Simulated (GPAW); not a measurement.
# Conductance and spin-dependent thermopower of a nickel chain with two chlorine atoms in line at 300 K

A magnetic junction between a hot and a cold lead can act as a source of spin current as well as of voltage. For a model junction, a monatomic nickel chain with two chlorine atoms in line, we ask how well it conducts, how strongly the current is polarised, and what voltage and spin current a temperature difference produces at 300 K. The first attempt below contains an error in combining the two spins; it is found and corrected further on.

## Each spin as a separate conductor

Without spin-orbit coupling or spin-flip scattering, an electron keeps its spin on the way through. If transport is also coherent and elastic, each spin $\sigma$ has its own Landauer formula,

$$I_\sigma=\frac{e}{h}\int T_\sigma(E)\,[f_L(E)-f_R(E)]\,dE ,$$

with $e>0$ and $I_\sigma$ positive when electrons flow from left to right. Let $\Delta V=V_L-V_R$ and $\Delta\Theta=\Theta_L-\Theta_R$ be small, and the same for both spins. The electrochemical potentials then differ by $-e\Delta V$. With $\varepsilon=E-E_F$, to first order,

$$f_L-f_R=\left(-\frac{\partial f}{\partial E}\right)\left[-e\,\Delta V+\frac{\varepsilon}{\Theta}\,\Delta\Theta\right].$$

Defining $K_{n\sigma}=\int T_\sigma\,\varepsilon^n(-\partial f/\partial E)\,dE$ gives

$$I_\sigma=\frac{e}{h}\left[-eK_{0\sigma}\,\Delta V+K_{1\sigma}\frac{\Delta\Theta}{\Theta}\right].$$

The Sommerfeld expansion replaces $T_\sigma$ by its Taylor series about $E_F$. Since $-\partial f/\partial E$ is even in $\varepsilon$, only even powers survive. With $x=\varepsilon/k_B\Theta$, the integral needed is

$$\int_{-\infty}^{\infty}\frac{x^2e^x}{(e^x+1)^2}\,dx
=2\sum_{n=1}^{\infty}(-1)^{n+1}n\int_0^\infty x^2e^{-nx}\,dx
=4\sum_{n=1}^{\infty}\frac{(-1)^{n+1}}{n^2}=\frac{\pi^2}{3}.$$

Therefore

$$K_{0\sigma}=T_\sigma+\frac{\pi^2}{6}(k_B\Theta)^2T_\sigma''+\dots,\qquad
K_{1\sigma}=\frac{\pi^2}{3}(k_B\Theta)^2T_\sigma'+\dots$$

We keep the first term of each. At equal temperatures this gives $G_\sigma=(e^2/h)\,T_\sigma(E_F)$. The thermopower is defined by $\Delta V=-S\,\Delta\Theta$ at zero current, so a spin channel on its own has

$$S_\sigma=-\frac{K_{1\sigma}}{e\Theta K_{0\sigma}}=-\frac{\pi^2k_B^2\Theta}{3e}\,\frac{d\ln T_\sigma}{dE}\bigg|_{E_F},
\qquad I_\sigma=-G_\sigma(\Delta V+S_\sigma\,\Delta\Theta).$$

## Conductance and polarisation

| quantity | symbol | value | unit | origin |
| --- | --- | --- | --- | --- |
| transmission of spin up one grid step below the Fermi level | $T^{up}_{-}$ | 0.3834 | – | computed [1] |
| transmission of spin up at the Fermi level | $T^{up}_{0}$ | 0.3709 | – | computed [1] |
| transmission of spin up one grid step above | $T^{up}_{+}$ | 0.3592 | – | computed [1] |
| transmission of spin down one grid step below the Fermi level | $T^{down}_{-}$ | 0.8896 | – | computed [1] |
| transmission of spin down at the Fermi level | $T^{down}_{0}$ | 0.9316 | – | computed [1] |
| transmission of spin down one grid step above | $T^{down}_{+}$ | 0.9728 | – | computed [1] |
| grid step | $\delta$ | 0.02500 | eV | computed [1] |
| temperature | $\Theta$ | 300 | K | chosen condition |
| level of the transmission function | $\text{level}$ | PBE, dzp atomic-orbital basis | – | computed [1] |

[1] Computed: GPAW 26.7.0, PAW setups; Landauer transmission from Green's functions with principal layers (ASE), zero bias.

Constants: $G_0$ = 7.7481×10⁻⁵ S; $k_B$ = 8.6173×10⁻⁵ eV/K.

The conductances add. With $G_0=2e^2/h$, each spin contributes $G_0/2$ times its transmission:

$$G=\frac{G_0}{2}\left(T^{up}_0+T^{down}_0\right)=\frac{7.7481\times10^{-5}\ \text{S}}{2}\,(0.3709+0.9316)=50.46\ \mu\text{S}.$$

The polarisation under a small bias is

$$P=\frac{G_\uparrow-G_\downarrow}{G_\uparrow+G_\downarrow}=\frac{0.3709-0.9316}{0.3709+0.9316}=-0.430 .$$

Spin down carries the larger share, but both spins carry a good part of the current.

## The thermopowers, first attempt

With $k_B$ in eV/K, one factor of eV divided by $e$ becomes a volt. The prefactor is

$$c=\frac{\pi^2}{3}\,(8.6173\times10^{-5})^2\times300\times10^6=7.329\ \mu\text{V eV/K}.$$

The logarithmic slope is taken from the points one grid step $\delta$ on either side of the Fermi level:

$$S_\uparrow=-\frac{c}{2\delta}\ln\frac{T^{up}_+}{T^{up}_-}=-\frac{7.329}{2\times0.02500}\ln\frac{0.3592}{0.3834}=-\frac{7.329\times(-0.06520)}{2\times0.02500}=9.56\ \mu\text{V/K},$$

$$S_\downarrow=-\frac{c}{2\delta}\ln\frac{T^{down}_+}{T^{down}_-}=-\frac{7.329}{2\times0.02500}\ln\frac{0.9728}{0.8896}=-\frac{7.329\times0.08941}{2\times0.02500}=-13.1\ \mu\text{V/K}.$$

The signs are opposite because the transmission falls with energy for spin up and rises for spin down. Both spins share one voltage, so we take the mean of the voltages they would set up separately:

$$S=\frac{S_\uparrow+S_\downarrow}{2}=\frac{9.56+(-13.1)}{2}=-1.77\ \mu\text{V/K}.$$

## A blocked channel exposes the fault

Suppose $T_\uparrow(E)$ is reduced by a constant factor that tends to zero. Its logarithmic slope, and hence $S_\uparrow$, does not change. The plain mean therefore stays at −1.77 µV/K, with half the weight still given to a channel that carries nothing. The junction should instead show the thermopower of spin down alone.

The fault lies in averaging voltages. An open circuit requires the total current to vanish, and each channel drives a current in proportion to its conductance:

$$G_\uparrow(\Delta V+S_\uparrow\Delta\Theta)+G_\downarrow(\Delta V+S_\downarrow\Delta\Theta)=0
\quad\Rightarrow\quad S=\frac{G_\uparrow S_\uparrow+G_\downarrow S_\downarrow}{G_\uparrow+G_\downarrow}.$$

This tends to $S_\downarrow$ when $G_\uparrow$ vanishes, as it should. The common factor $e^2/h$ cancels, and the corrected value is

$$S=\frac{0.3709\times9.56+0.9316\times(-13.1)}{0.3709+0.9316}=-6.65\ \mu\text{V/K}.$$

## The spin current

The spin-dependent thermopower is

$$S_\uparrow-S_\downarrow=9.56-(-13.1)=22.7\ \mu\text{V/K}.$$

Inserting $\Delta V=-S\,\Delta\Theta$ into the two currents gives

$$I_\uparrow=-I_\downarrow=-\frac{G_\uparrow G_\downarrow}{G_\uparrow+G_\downarrow}(S_\uparrow-S_\downarrow)\,\Delta\Theta .$$

Spin-down electrons flow from hot to cold and an equal number of spin-up electrons flow back: a pure spin current. Expressed as a difference of charge currents, its size is

$$\frac{|I_\uparrow-I_\downarrow|}{\Delta\Theta}=G_0\,\frac{T^{up}_0T^{down}_0}{T^{up}_0+T^{down}_0}\,|S_\uparrow-S_\downarrow|$$

$$=7.7481\times10^{-5}\ \text{S}\times\frac{0.3709\times0.9316}{0.3709+0.9316}\times22.7\times10^{-6}\ \text{V/K}=467\ \text{pA/K}.$$

## What the full integrals change

The reference evaluates $K_{0\sigma}$ and $K_{1\sigma}$ by integrating over the whole computed transmission, interpolated in $\ln T$ on a fine grid. Part of that input is shown here.

transmissions over the thermal window (input of the reference) (computed: GPAW 26.7.0, PAW setups; Landauer transmission from Green's functions with principal layers (ASE), zero bias):

| E − E_F (eV) | T up | T down |
| --- | --- | --- |
| −0.07500 | 0.4109 | 0.8097 |
| −0.05000 | 0.3967 | 0.8484 |
| −0.02500 | 0.3834 | 0.8896 |
| 0 | 0.3709 | 0.9316 |
| 0.02500 | 0.3592 | 0.9728 |
| 0.05000 | 0.3480 | 1.012 |
| 0.07500 | 0.3375 | 1.046 |

| quantity | estimate | reference | unit | estimate less reference |
| --- | --- | --- | --- | --- |
| spin polarisation | −0.430 | −0.428 (a) | – | −0.0020 |
| charge thermopower | −6.65 | −5.86 (a) | µV/K | −0.790 |
| spin-dependent thermopower | 22.7 | 21.8 (a) | µV/K | +0.90 (+4.1 %) |

(a) Full calculation, as in [1].

Estimate and reference share the same transmission, so the comparison tests the Sommerfeld expansion alone. The small difference in polarisation follows from the omitted $T_\sigma''$ term: the table's curvature raises the thermal average for spin up and lowers it for spin down, by roughly 0.001 each.

The charge thermopower is too negative by 0.79 µV/K, and the spin-dependent one too large by 0.90 µV/K. The table shows the main cause. Between −0.025 and 0.025 eV the spin-down transmission rises by about 0.083; between −0.075 and 0.075 eV its mean slope is about 5% smaller. For spin up, the same test finds a nearly constant slope. The slope at $E_F$ therefore exaggerates $S_\downarrow$. Solving the reference's polarisation and two thermopowers for the separate spins puts $S_\downarrow$ near −12 µV/K, roughly 8% smaller in size than estimated, while $S_\uparrow$ hardly changes. The flattening must therefore continue beyond the table's ends, where about half of the weight $\varepsilon^2(-\partial f/\partial E)$ in $K_{1\sigma}$ lies. The relative error is larger for the charge thermopower because the two spins partly cancel in it.

For a real junction, the transmission itself is the greater doubt. PBE can misplace the nickel d levels relative to the Fermi level, and the logarithmic slopes may change with them. The charge thermopower is the more fragile result: with the other inputs fixed, it would change sign if $S_\downarrow$ fell below about three tenths of its value. The monatomic leads add to the doubt, since their bands are narrower and their screening poorer than in bulk electrodes.

The two-current picture also assumes frozen, collinear moments. At 300 K, magnons and spin-orbit coupling mix the spins, and a finite chain needs anisotropy or a field to hold its order. Slow spin relaxation in the leads would let a spin accumulation build up, so that the two spins no longer see the same voltage. The values thus describe the ideal ordered junction; for a real one, the opposite drift of the two spins is a possibility to be tested, and the microvolt figures are no firm prediction.

Measured cost of this study's runs, whether or not they are used above (GPAW, PBE, LCAO, spin-polarised, Ni8Cl, 18 atoms, k-mesh 1×1×2, basis dzp), all on 1 thread of Arm Neoverse V2, shared host:

| run | transverse mesh | wall time |
| --- | --- | --- |
| relaxation | – | 54 min |
| transmission | 1×1 | 14 min |
